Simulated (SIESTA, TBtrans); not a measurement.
# Green-function transport: 11 atomic layers of Ge(001) between NiSi2(001) leads (relaxed at zero bias, lead layers held), part 3 of 3

A study of how the conductance of 11 atomic layers of Ge(001) between NiSi2(001) leads (relaxed at zero bias, lead layers held) changes with the level of theory. The current runs along the third cell vector; the first and last atoms are layers of the leads.

SIESTA 5.4.2 and TBtrans 5.4.2; PBE, numerical atomic orbitals (DZP), PseudoDojo norm-conserving files converted to PSML; other levels are named step by step (the session's first sound run).

So far, conductance (G₀): step 5 (transmission at zero bias, case PBE, DZP, periodic) 0.0863. Also open channels of the lead: step 5 0.828.

**7. Transmission at zero bias, case basis SZP**

This step: PBE, numerical atomic orbitals (SZP), PseudoDojo norm-conserving files converted to PSML; Hamiltonian of the periodic cell between leads' self-energies (TBtrans 5.4.2).

Input file TBT.fdf:

```
TS.Voltage 0 eV
TBT.HS DEV.TSHS
%block TBT.k
  8 0 0 0.0
  0 8 0 0.0
  0 0 1 0.0
%endblock TBT.k
%block TBT.Contour.line
  from -1.02 eV to 1.02 eV
  delta 0.04 eV
  method mid-rule
%endblock TBT.Contour.line
TBT.T.Bulk true
TBT.DOS.Gf true
TBT.T.Eig 3
TBT.Elecs.Eta 0.0001 eV
%include DEV.fdf
```

On the command line:

```sh
$ OMP_NUM_THREADS=1 mpirun -n 4 tbtrans TBT.fdf > szp.tbt0.out
```

Log:

```text
[set-up: chosen lines alone; mixer, timer, moment and ruler lines and repeats of a warning are left out throughout]
                           *  WELCOME TO TBtrans  *
reinit: Reading from file TBT.fdf
reinit: System Label: DEV
tbt: Number of transport k-points = 34
tbt: Electronic temperature (reference)             =  300.0000 K
tbt: No applied bias
tbt:           >> Electrodes <<
tbt: >> Left
tbt:   Chemical shift                               =    0.000000 eV
tbt:   Electronic temperature                       =  300.000000 K
[...]
tbt:   Electronic temperature                       =  300.000000 K
tbt:   Electrode self-energy imaginary Eta          =  0.1000E-03 eV
ts:              >> TBtrans contour <<
 Left principal cell is perfect!
 Right principal cell is perfect!
Region (25): [A]-device
  [ 13 -- 37 ]
  [ 1 -- 12 ]
  [ 13 -- 19 ]
  [ 38 -- 49 ]
  [ 30 -- 37 ]
Region (5): [TRI] device region
tbt: [memory] sum of electrode and sparse: 18.436 MB
tbt: Estimated file size of DEV.TBT.nc: 3.646 MB
[...]
Currents (ensure entire Fermi function window):
Left -> Right, V [V] / I [A]:  0.00000     V /  0.00000     A
Left -> Right, V [V] / P [W]:  0.00000     V /  0.00000     W
```

Elapsed: 72 s, on 4 MPI ranks of Arm Neoverse V1, shared host; peak memory 0.25 GiB.

Numbers from this step:

```yaml
transmission_at_the_fermi_level: 0.06708
open_channels_of_the_lead: 0.8275
conductance: 0.06785 G₀
conductance_per_area: 3.55e13 S/m²
thermopower: 30.12 μV/K
```

One spin. Transmission against energy, zero at the Fermi level:

energy (eV), transmission and a bar:
```
   -1.000      0.292 #############################
   -0.960      0.297 ##############################
   -0.880      0.249 #########################
   -0.840      0.222 ######################
   -0.800      0.195 ###################
   -0.720      0.165 ###############
   -0.680      0.167 ################
   -0.640      0.159 ###############
   -0.560      0.155 ##############
   -0.520      0.159 ###############
   -0.440      0.186 ##################
   -0.400      0.184 ##################
   -0.360      0.174 ################
   -0.280      0.141 #############
   -0.240      0.109 #########
   -0.200      0.093 #######
   -0.120      0.105 #########
   -0.080      0.091 #######
   -0.040      0.077 ######
    0.000      0.067 #####
    0.040      0.066 ####
    0.080      0.032 #
    0.120      0.028 
    0.200      0.025 
    0.240      0.028 
    0.280      0.033 #
    0.360      0.076 ######
    0.400      0.088 #######
    0.440      0.083 ######
    0.520      0.064 ####
    0.560      0.101 ########
    0.640      0.093 #######
    0.680      0.105 #########
    0.720      0.142 #############
    0.800      0.127 ###########
    0.840      0.133 ############
    0.880      0.201 ###################
    0.960      0.184 ##################
    1.000      0.202 ####################
```

The conductance is 0.0678 G0, 21 % under that of the case PBE, DZP, periodic. The largest eigenchannels at the Fermi level pass 0.039, 0.026 and 0.0023 (means over the transverse mesh). The thermopower is positive, since T(E) falls through the Fermi level. By hand: Mott's formula S = −(π²k²T/3e) d ln T/dE has the factor 7.33 µV/K × eV at 300 K; T(−0.05 eV) = 0.08054 and T(+0.05 eV) = 0.05739 give a slope of -3.39 per eV and S ≈ 24.8 µV/K, against 30.1 from the full integral. Per area that is a resistance of 0.0281 Ω µm², or 25.9 fΩ m² once the contact resistance of the lead's 0.8569 channels (thermal mean) is taken off.

**8. The ladder of levels**

This step: transmission of one junction over levels of basis, functional and code, with cost (SIESTA post-processed).

The levels are set side by side. They share one geometry, unless a row names other leads, so they differ by the settings that each row names.

Times from shared hosts. Ladder, by row:

| level | program | T at E_F, sum over listed spins | conductance (G0) | r.m.s. of T(E) from the first row | core-minutes, all zero-bias steps |
| --- | --- | --- | --- | --- | --- |
| PBE, DZP, periodic | TBtrans | 0.1217 | 0.08634 | 0 | 71.08 |
| basis SZP | TBtrans | 0.06708 | 0.06785 | 0.01501 | 31.48 |

1e-10 stands for smaller values and for energies where a level's lead has no channel. Table of transmission by energy, zero at the Fermi level:

| energy (eV) | PBE, DZP, periodic | basis SZP |
| --- | --- | --- |
| -1.000 | 0.293 | 0.292 |
| -0.960 | 0.277 | 0.297 |
| -0.880 | 0.255 | 0.249 |
| -0.840 | 0.238 | 0.222 |
| -0.800 | 0.211 | 0.195 |
| -0.720 | 0.176 | 0.165 |
| -0.680 | 0.169 | 0.167 |
| -0.640 | 0.195 | 0.159 |
| -0.560 | 0.162 | 0.155 |
| -0.520 | 0.163 | 0.159 |
| -0.440 | 0.176 | 0.186 |
| -0.400 | 0.180 | 0.184 |
| -0.360 | 0.176 | 0.174 |
| -0.280 | 0.175 | 0.141 |
| -0.240 | 0.114 | 0.109 |
| -0.200 | 0.0975 | 0.0927 |
| -0.120 | 0.108 | 0.105 |
| -0.080 | 0.0966 | 0.0911 |
| -0.040 | 0.0796 | 0.0770 |
| 0.000 | 0.122 | 0.0671 |
| 0.040 | 0.0620 | 0.0658 |
| 0.080 | 0.0375 | 0.0322 |
| 0.120 | 0.0312 | 0.0283 |
| 0.200 | 0.0265 | 0.0253 |
| 0.240 | 0.0269 | 0.0278 |
| 0.280 | 0.0367 | 0.0329 |
| 0.360 | 0.0901 | 0.0761 |
| 0.400 | 0.0903 | 0.0880 |
| 0.440 | 0.0848 | 0.0827 |
| 0.520 | 0.0648 | 0.0640 |
| 0.560 | 0.126 | 0.101 |
| 0.640 | 0.0957 | 0.0927 |
| 0.680 | 0.110 | 0.105 |
| 0.720 | 0.125 | 0.142 |
| 0.800 | 0.128 | 0.127 |
| 0.840 | 0.138 | 0.133 |
| 0.880 | 0.164 | 0.201 |
| 0.960 | 0.207 | 0.184 |
| 1.000 | 0.215 | 0.202 |

**9. Results**

| Item | Value |
| --- | --- |
| conductance, PBE, DZP, periodic | 0.0863 G₀ |
| conductance, basis SZP | 0.0678 G₀ |
| largest force component left on a free atom in the relaxation shown, at its settings | 0.0899 eV/Å |

What this shows: The conductance is 0.0863 G0 by PBE, DZP, periodic and spans 0.0678 (basis SZP) to 0.0863 G0 (PBE, DZP, periodic) over the 2 levels of the ladder counted here; side tests aren't counted. So the choice matters moderately. In the case PBE, DZP, periodic the junction passes 9.3 % of what the lead's channels allow. Among rungs that give a conductance the cost spans 31 to 71 core-minutes on shared hosts, where costs within about 30 % count as alike and the number of cycles enters too; no other level comes within 10 % of the conductance by PBE, DZP, periodic. In the case PBE, DZP, periodic T(E) doesn't run one way near the Fermi level; it lies from 0.037 to 0.12 within 0.08 eV. The transverse mesh and the energy step were not refined, so the conductance is not shown to be converged. The barrier is strained to the lead's lattice, with one termination and registry; semilocal functionals give it too small a gap. Of the session's 8 records, 1 is not shown: repeated electrode runs and relaxations, cycles of the same form as earlier ones, some side tests of settings, or summaries that rest on unsound runs.

[Logs are printed without paths, hosts, clocks, repeated set-up lines and the standing remarks that a program may print on its own settings, such as how far it seeks lower states.]

[Hosts, paths, dates, database ids (printed as entryN), source tags and the programs' standing remarks are cut or masked in the printed files.]

[The hand estimate by Mott's formula is printed only where it lies within 25 % of the full integral.]
